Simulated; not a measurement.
## Au(100) / 5 layers LiF / Au(100) under bias

Wanted: I(V), the biased transmission and the potential profile of Au(100) / 5 layers LiF / Au(100).

Main program and level: unnamed code; plane-wave DFT, PBE+D3(BJ), PAW files; relaxation of a short slab with its lowest layers held; PAW set soft_1, in the first sound run; inputs show where later runs differ.

## Step 1: Starting point

The cell holds 18 atoms: 8 Au, 5 F and 5 Li. Its edges and angles: a = 2.884 Å, b = 2.884 Å, c = 40.984 Å, α = 90.0°, β = 90.0°, γ = 90.0°. It derives from LiF and Au. Vacuum lies along c.

## Step 2: Relaxation of a short slab

The distances at the junction aren't known in advance. A short slab of four layers a side finds them cheaply; its lowest layers are held. D3(BJ) dispersion is added in case the barrier binds weakly; it also acts between the metal's atoms, where it tends to overbind.

Input file input.yaml:

```yaml
crystal:
  lattice:
    - [2.8837582304, 0.0, 0.0]
    - [0.0, 2.8837582304, 0.0]
    - [0.0, 0.0, 40.9835888402]
  atoms:
    - { symbol: Au, position: [0.5, 0.5, 0.1464000633] }
    - { symbol: Au, position: [0.0, 0.0, 0.1961547348] }
    - { symbol: Au, position: [0.5, 0.5, 0.2459094063] }
    - { symbol: Au, position: [0.0, 0.0, 0.2956640778] }
    - { symbol: F, position: [0.0, 0.0, 0.3664241084] }
    - { symbol: Li, position: [0.5, 0.5, 0.3664241084] }
    - { symbol: F, position: [0.5, 0.5, 0.4149120463] }
    - { symbol: Li, position: [0.0, 0.0, 0.4149120463] }
    - { symbol: F, position: [0.0, 0.0, 0.4633999842] }
    - { symbol: Li, position: [0.5, 0.5, 0.4633999842] }
    - { symbol: F, position: [0.5, 0.5, 0.5118879221] }
    - { symbol: Li, position: [0.0, 0.0, 0.5118879221] }
    - { symbol: F, position: [0.0, 0.0, 0.56037586] }
    - { symbol: Li, position: [0.5, 0.5, 0.56037586] }
    - { symbol: Au, position: [0.0, 0.0, 0.6311358905] }
    - { symbol: Au, position: [0.5, 0.5, 0.680890562] }
    - { symbol: Au, position: [0.0, 0.0, 0.7306452336] }
    - { symbol: Au, position: [0.5, 0.5, 0.7803999051] }
kpoints:
  mp_grid: { grid: [9, 9, 1] }
hamiltonian:
  xc: pbe
  dispersion: d3bj
  pseudopotentials: { kind: paw, paw: { folder: soft_1 } }
scf:
  occupations: { method: fermi_dirac, width: 0.1 }
relax:
  f_tol: 0.03
  max_steps: 80
  constraints: [{ sites: [0, 1] }]
output:
  write_potential: true
  write_density: true
  volumetric_format: npy
```

Launch:

```sh
$ dft run input.yaml --threads 4 --pin off --max-ram 15360MiB --backend cpu --events-out ev --progress --plain --runs-dir out
```

Numbers of over 12 decimals in the logs are rounded to 6 here.

Log:

```text
Warning: crystal.symmetry: narrowed to the stabiliser of the relax constraints — unitary ops 16 → 8; lowered at sites 0, 1, 16, 17 (the operations that carried what is held of a site onto what its image site leaves free; the constrained walk keeps no symmetry that its constraints do not admit)
Engine: dft, aarch64-unknown-linux-gnu
Pseudopotentials: kind: paw
Pseudopotential: Au, paw, valence charge 19, recommended cutoff 420 eV (normal), soft_1/Au.paw
Pseudopotential: F, paw, valence charge 7, recommended cutoff 420 eV (normal), soft_1/F.paw
Pseudopotential: Li, paw, valence charge 3, recommended cutoff 420 eV (normal), soft_1/Li.paw
Functional definition: PBE
  parameter kappa = 0.804
  parameter beta = 0.066725
  exchange = pbe_x(kappa = kappa, mu = beta*pi^2/3)
  correlation = pbe_c(beta = beta)
Crystal: 18 atoms, lattice volume = 340.822 Å³
Basis set: ecut = 420 eV, 6629 PW (Γ), exchange–correlation on 40×40×576 points (8 copies of the dense FFT grid, shifted against one another)
Bands: 122, of which v1, the nominal top of the filled ones, is band 101 counted from 1 (100 counted from 0)
Symmetry: 8 space group operations
k-points: 15 of 81
Non-local potential: Au, projectors of the file, l = 0: 3, l = 1: 2, l = 2: 2, l = 3: 1
Non-local potential: F, projectors of the file, l = 0: 2, l = 1: 2, l = 2: 1
Non-local potential: Li, projectors of the file, l = 0: 3, l = 1: 2, l = 2: 1
PAW form: soft (Blöchl's): semilocal exchange-correlation on the pseudo side does not see the compensation charge
PAW one-centre angular grid: Au, 590 points (default); XC on 64 Gauss nodes
PAW one-centre angular grid: F, 110 points (default); XC on 64 Gauss nodes
PAW one-centre angular grid: Li, 110 points (default); XC on 96 Gauss nodes
Initial density: superposition of atomic densities (neutral atoms: chi_scale 0, normalization atom)
Initial wavefunctions: pseudopotential atomic-orbital guess
Functional: x = pbe(κ = 0.804, μ = 0.219515), c = pbe(β = 0.066725)
SCF iter   1: F=—  HF=-110301.287951 eV  |F-HF|=—  |Δ(HF+E_count)|=         —  Δρ=7.60e-2  dr2=6.21e1  ethr=3.10e-3  ⟨swp⟩=8.3  Hψ=7966  notcnv=0  defer=30
preconditioner: auto → LDOS  [metal: Δε(μ)=0.093 eV  Ē_g=9.669 eV  σ=0.100 eV  W_gap=0.23  n_scr=100 (ndim 8)  ℏωp=21.8 eV  f_vac=0.294  D(μ)=4.98/eV (n_scr^D=20)  β→1.0]
SCF iter   2: F=—  HF=-110298.384861 eV  |F-HF|=—  |Δ(HF+E_count)|=    2.90e0  Δρ=6.83e-2  dr2=1.37e1  ethr=3.10e-3  ⟨swp⟩=3.1  Hψ=4613  notcnv=0  defer=118
SCF iter   3: F=—  HF=-110294.712896 eV  |F-HF|=—  |Δ(HF+E_count)|=    3.67e0  Δρ=2.04e-2  dr2=1.38e0  ethr=3.10e-3  ⟨swp⟩=2.9  Hψ=3648  notcnv=0  defer=167
SCF iter   4: F=—  HF=-110294.377325 eV  |F-HF|=—  |Δ(HF+E_count)|=   3.36e-1  Δρ=8.83e-3  dr2=2.60e-1  ethr=6.82e-4  ⟨swp⟩=2.6  Hψ=3208  notcnv=0  defer=158
SCF iter   5: F=—  HF=-110294.317999 eV  |F-HF|=—  |Δ(HF+E_count)|=   5.93e-2  Δρ=1.57e-3  dr2=3.86e-2  ethr=1.28e-4  ⟨swp⟩=2.0  Hψ=2964  notcnv=0  defer=154
SCF iter   6: F=—  HF=-110294.312316 eV  |F-HF|=—  |Δ(HF+E_count)|=   5.68e-3  Δρ=8.42e-4  dr2=7.32e-3  ethr=1.91e-5  ⟨swp⟩=2.0  Hψ=2494  notcnv=0  defer=154
SCF iter   7: F=—  HF=-110294.311803 eV  |F-HF|=—  |Δ(HF+E_count)|=   5.12e-4  Δρ=5.59e-4  dr2=8.56e-4  ethr=3.62e-6  ⟨swp⟩=2.0  Hψ=2895  notcnv=0  defer=158
SCF iter   8: F=—  HF=-110294.311776 eV  |F-HF|=—  |Δ(HF+E_count)|=   2.73e-5  Δρ=2.26e-4  dr2=2.79e-4  ethr=4.24e-7  ⟨swp⟩=2.1  Hψ=2678  notcnv=0  defer=158
SCF iter   9: F=—  HF=-110294.311747 eV  |F-HF|=—  |Δ(HF+E_count)|=   2.93e-5  Δρ=7.20e-5  dr2=5.18e-5  ethr=1.38e-7  ⟨swp⟩=2.4  Hψ=2536  notcnv=0  defer=158
SCF iter  10: F=-110294.311738 eV  HF=-110294.311738 eV  |F-HF|=6.04e-7  |Δ(HF+E_count)|=   8.50e-6  Δρ=2.59e-5  dr2=2.98e-6  ethr=1.11e-8  ⟨swp⟩=11.8  Hψ=16115  notcnv=0
SCF 1 converged in 10 iterations: F = -110294.311738 eV  dr2 = 2.98e-6
  greatest PAW one-centre occupation: 1.000 electrons in one spin orbital (limit 2), on the Au atom at site 15 (counted from 0), in its partial waves of l = 0
relax step   1: F+E_penalty+E_count = -110294.31173761 eV  Δ(F+E_penalty+E_count) = +0.000e0 eV  max|allowed force component| = 1.733e-1 eV/Å  Δτ_max = 0.0000 Å  (10 SCF iters, dr2 threshold 2.25e-5 eV, accepted)
Initial density: handed on by an earlier stage of this run
Initial wavefunctions: those handed on with the density
iter 1 solved again at ethr=1.61e-4 eV; its pass at ethr=3.10e-3 eV (dr2=3.26e-1 eV) is discarded
SCF iter   1: F=—  HF=-110294.338940 eV  |F-HF|=—  |Δ(HF+E_count)|=         —  Δρ=5.74e-3  dr2=3.21e-1  ethr=1.61e-4  ⟨swp⟩=1.1  Hψ=6693  notcnv=0  defer=149
preconditioner: auto → LDOS  [metal: Δε(μ)=0.043 eV  Ē_g=11.585 eV  σ=0.100 eV  W_gap=0.11  n_scr=100 (ndim 8)  ℏωp=22.8 eV  f_vac=0.296  D(μ)=2.64/eV (n_scr^D=14)  β→1.0]
SCF iter   2: F=—  HF=-110294.336895 eV  |F-HF|=—  |Δ(HF+E_count)|=   2.05e-3  Δρ=4.76e-3  dr2=2.07e-1  ethr=1.59e-4  ⟨swp⟩=2.1  Hψ=3021  notcnv=0  defer=149
SCF iter   3: F=—  HF=-110294.295883 eV  |F-HF|=—  |Δ(HF+E_count)|=   4.10e-2  Δρ=1.19e-3  dr2=8.45e-3  ethr=1.02e-4  ⟨swp⟩=2.1  Hψ=3421  notcnv=0  defer=150
SCF iter   4: F=—  HF=-110294.294152 eV  |F-HF|=—  |Δ(HF+E_count)|=   1.73e-3  Δρ=2.91e-4  dr2=3.68e-4  ethr=4.18e-6  ⟨swp⟩=3.0  Hψ=3251  notcnv=0  defer=150
SCF iter   5: F=—  HF=-110294.294370 eV  |F-HF|=—  |Δ(HF+E_count)|=   2.18e-4  Δρ=1.03e-4  dr2=6.61e-5  ethr=1.82e-7  ⟨swp⟩=2.4  Hψ=2702  notcnv=0  defer=150
SCF iter   6: F=—  HF=-110294.294374 eV  |F-HF|=—  |Δ(HF+E_count)|=   3.87e-6  Δρ=3.69e-5  dr2=1.43e-5  ethr=3.27e-8  ⟨swp⟩=2.2  Hψ=2596  notcnv=0  defer=150
SCF iter   7: F=-110294.294375 eV  HF=-110294.294375 eV  |F-HF|=4.12e-7  |Δ(HF+E_count)|=   1.29e-6  Δρ=1.23e-5  dr2=8.50e-7  ethr=9.30e-10  ⟨swp⟩=9.6  Hψ=14500  notcnv=0
SCF 2 converged in 7 iterations: F = -110294.294375 eV  dr2 = 8.50e-7
  greatest PAW one-centre occupation: 1.000 electrons in one spin orbital (limit 2), on the Au atom at site 16 (counted from 0), in its partial waves of l = 0
relax step   2: F+E_penalty+E_count = -110294.29437505 eV  Δ(F+E_penalty+E_count) = +1.736e-2 eV  max|allowed force component| = 2.667e-1 eV/Å  Δτ_max = 0.1804 Å  (7 SCF iters, dr2 threshold 1.88e-6 eV, rejected (line search))
SCF iter   1: F=—  HF=-110294.345062 eV  |F-HF|=—  |Δ(HF+E_count)|=         —  Δρ=3.26e-3  dr2=8.76e-2  ethr=5.18e-4  ⟨swp⟩=4.4  Hψ=4043  notcnv=0  defer=148
preconditioner: auto → LDOS  [metal: Δε(μ)=0.161 eV  Ē_g=11.631 eV  σ=0.100 eV  W_gap=0.34  n_scr=100 (ndim 8)  ℏωp=22.8 eV  f_vac=0.297  D(μ)=2.84/eV (n_scr^D=16)  β→1.0]
SCF iter   2: F=—  HF=-110294.344460 eV  |F-HF|=—  |Δ(HF+E_count)|=   6.02e-4  Δρ=2.85e-3  dr2=6.31e-2  ethr=4.34e-5  ⟨swp⟩=2.0  Hψ=3464  notcnv=0  defer=152
SCF iter   3: F=—  HF=-110294.330704 eV  |F-HF|=—  |Δ(HF+E_count)|=   1.38e-2  Δρ=6.51e-4  dr2=2.68e-3  ethr=3.13e-5  ⟨swp⟩=2.0  Hψ=2937  notcnv=0  defer=152
SCF iter   4: F=—  HF=-110294.330238 eV  |F-HF|=—  |Δ(HF+E_count)|=   4.66e-4  Δρ=1.51e-4  dr2=1.58e-4  ethr=1.33e-6  ⟨swp⟩=3.1  Hψ=3056  notcnv=0  defer=152
SCF iter   5: F=—  HF=-110294.330244 eV  |F-HF|=—  |Δ(HF+E_count)|=   6.30e-6  Δρ=5.17e-5  dr2=9.76e-6  ethr=7.84e-8  ⟨swp⟩=2.1  Hψ=2544  notcnv=0  defer=152
SCF iter   6: F=—  HF=-110294.330477 eV  |F-HF|=—  |Δ(HF+E_count)|=   2.33e-4  Δρ=2.03e-5  dr2=1.42e-6  ethr=4.83e-9  ⟨swp⟩=2.5  Hψ=2818  notcnv=0  defer=150
SCF iter   7: F=—  HF=-110294.330478 eV  |F-HF|=—  |Δ(HF+E_count)|=   5.81e-7  Δρ=6.52e-6  dr2=1.74e-7  ethr=7.01e-10  ⟨swp⟩=2.3  Hψ=2587  notcnv=0  defer=150
SCF iter   8: F=-110294.330478 eV  HF=-110294.330478 eV  |F-HF|=3.06e-8  |Δ(HF+E_count)|=   2.56e-7  Δρ=3.87e-6  dr2=4.55e-8  ethr=4.95e-11  ⟨swp⟩=9.8  Hψ=12018  notcnv=0
SCF 3 converged in 8 iterations: F = -110294.330478 eV  dr2 = 4.55e-8
  greatest PAW one-centre occupation: 1.000 electrons in one spin orbital (limit 2), on the Au atom at site 2 (counted from 0), in its partial waves of l = 0
relax step   3: F+E_penalty+E_count = -110294.33047828 eV  Δ(F+E_penalty+E_count) = -1.874e-2 eV  max|allowed force component| = 2.058e-2 eV/Å  Δτ_max = 0.0865 Å  (8 SCF iters, accepted)
NSCF: frozen V_eff on 15 k-points
the band table was solved once a step of the walk had ended and its energy, with any forces and stress, was formed, with the checks that follow a solve (9503 applications of the Hamiltonian). They found nothing against the state; the energy, forces and stress were not computed again (output.eigenvalues in the input reference)
WARN: The output density's exchange-correlation potential varies sharply where the density is thin. Do not read a vacuum level from v_tot or v_xc, or from such a field of the output density. On a cell that repeats whose density bears no net charge and no dipole along the vacuum's axis use v_es (v_loc + v_h of the components); under efield.dipole_correction with no amplitude use v_es + v_field, which holds any externa [...]
SCF converged after 8 iterations
Free energy (F): -110294.330478 eV
Harris-Foulkes:  -110294.330478 eV  (|F-HF|=3.06e-8)
Internal energy: -110294.240476 eV  (E = F + TS)
E sigma→0 (E₀):  -110294.285477 eV
Entropy (-TS):   -0.090003 eV (-5.000 meV/atom)
Fermi energy:    7.416528 eV
--- Per-component energies (eV) ---
  E_band       = -4042.154971
  E_kinetic    = 5701.327219
  E_local      = -225721.174998  (includes V_loc(G=0)·N_el)
  E_nonlocal   = 1123.764385
  E_hartree    = 110562.748499
  E_xc         = -2154.147897
  E_vxc        = -2645.276039  (∫ρ·V_xc dr)
  E_paw        = -79001.055854  (= ΣΔE_a)
  E_vpaw       = -3626.336424  (= ΣTr[D̂ρ^β])
  E_aug_tail   = 0.018688  (compensation charges beyond the density's cutoff)
  E_ewald      = 79200.166318
  E_disp       = -5.886835  (pairwise vdW)
  E_smearing   = -0.090003  (= −TS)
  E_closure    = -0.000000  (closes the sum)
  Σ components = -110294.330478   (vs F -110294.330478, Δ=0.00e0)
--- Forces (eV/Å), atoms counted from 1 ---
  atom   1  Au    -0.00000000     0.00000000    -0.13837640
  atom   2  Au    -0.00000000     0.00000000     0.15009641
  atom   3  Au    -0.00000000     0.00000000     0.00705065
  atom   4  Au     0.00000000     0.00000000     0.00316330
  atom   5  F     -0.00000000     0.00000000     0.00559829
  atom   6  Li    -0.00000000     0.00000000     0.01905903
  atom   7  F      0.00000000     0.00000000    -0.01214023
  atom   8  Li     0.00000000     0.00000000     0.00630784
  atom   9  F      0.00000000     0.00000000     0.00264343
  atom  10  Li     0.00000000     0.00000000    -0.00251705
  atom  11  F      0.00000000     0.00000000     0.01533470
  atom  12  Li     0.00000000     0.00000000    -0.01060995
  atom  13  F      0.00000000     0.00000000    -0.01430907
  atom  14  Li     0.00000000     0.00000000    -0.02057570
  atom  15  Au     0.00000000     0.00000000    -0.00217922
  atom  16  Au     0.00000000     0.00000000    -0.01037903
  atom  17  Au    -0.00000000     0.00000000    -0.00166994
  atom  18  Au    -0.00000000     0.00000000     0.00363274
  max |Σ_I F_I| component: 1.30e-4 eV/Å
--- Band table (eV; the first three rows and the last of 15) ---
  k-point 0: bands = [... 97 lower, 5.6687, 5.6806, 5.7615, 5.7615, 5.7651, 5.7651, 7.1599, 7.1632, ... 17 higher]
  k-point 1: bands = [... 97 lower, 5.5520, 5.5590, 5.6912, 5.6994, 5.8091, 5.8121, 7.6271, 7.6321, ... 17 higher]
  k-point 2: bands = [... 97 lower, 5.5820, 5.5838, 5.7457, 5.7467, 6.1891, 6.1951, 8.5786, 8.5866, ... 17 higher]
  k-point 14: bands = [... 97 lower, 8.7306, 8.7454, 10.2263, 10.2423, 10.5721, 10.5853, 11.9879, 11.9933, ... 17 higher]
--- Relaxed structure (3 steps of the walk, 2 accepted, 0 SCFs on fresh bases) ---
  F+E_penalty+E_count = -110294.33047828 eV   max|allowed force component| = 2.058e-2 eV/Å
  atoms:
    - { symbol: Au, position: [0.5, 0.5, 0.146400] }
    - { symbol: Au, position: [0.0, 0.0, 0.196155] }
    - { symbol: Au, position: [0.5, 0.5, 0.246891] }
    - { symbol: Au, position: [0, 0.0, 0.297249] }
    - { symbol: F, position: [0, 0.0, 0.366284] }
    - { symbol: Li, position: [0.5, 0.5, 0.366495] }
    - { symbol: F, position: [0.5, 0.5, 0.414875] }
    - { symbol: Li, position: [0, 0.0, 0.414833] }
    - { symbol: F, position: [0, 0.0, 0.463322] }
    - { symbol: Li, position: [0.5, 0.5, 0.463324] }
    - { symbol: F, position: [0.5, 0.5, 0.511772] }
    - { symbol: Li, position: [0, 0.0, 0.511806] }
    - { symbol: F, position: [0, 0.0, 0.560347] }
    - { symbol: Li, position: [0.5, 0.5, 0.560151] }
    - { symbol: Au, position: [0, 0.0, 0.629025] }
    - { symbol: Au, position: [0.5, 0.5, 0.679329] }
    - { symbol: Au, position: [0, 0.0, 0.729961] }
    - { symbol: Au, position: [0.5, 0.5, 0.780482] }
```

Run time: 71 s. Hardware: 4 threads of Arm Neoverse V1, shared host; peak memory 1.3 GiB; 4.7 min of CPU time.

The steps of the relaxation:

```
step  energy less that of the first step (eV)  largest force component (eV/Å)
   1                                   0.0000                          0.1733
   2                                   0.0174                          0.2667
   3                                  -0.0187                          0.0206
```

Relaxation step 2 was tried and not accepted.

The atoms that moved most (Å):

```
atom     dx     dy      dz  length
Au15  0.000  0.000  -0.086   0.086
 Au4  0.000  0.000   0.065   0.065
Au16  0.000  0.000  -0.064   0.064
 Au3  0.000  0.000   0.040   0.040
Au17  0.000  0.000  -0.028   0.028
Li14  0.000  0.000  -0.009   0.009
  F5  0.000  0.000  -0.006   0.006
```

Numbers from this step:

- free energy: -110294.3305 eV
- energy at zero smearing: -110294.2855 eV
- Fermi energy: 7.417 eV

The largest force component on a free atom ends at 0.021 eV/Å, under the tolerance of 0.03, after 3 steps.

(Continued in part 2 of 2.)

[Logs are printed without paths, hosts, clocks, repeated set-up lines and the standing remarks that a program may print on its own settings, such as how far it seeks lower states.]

[Hosts, paths, dates, database ids (printed as entryN), source tags and the programs' standing remarks are cut or masked in the printed files.]
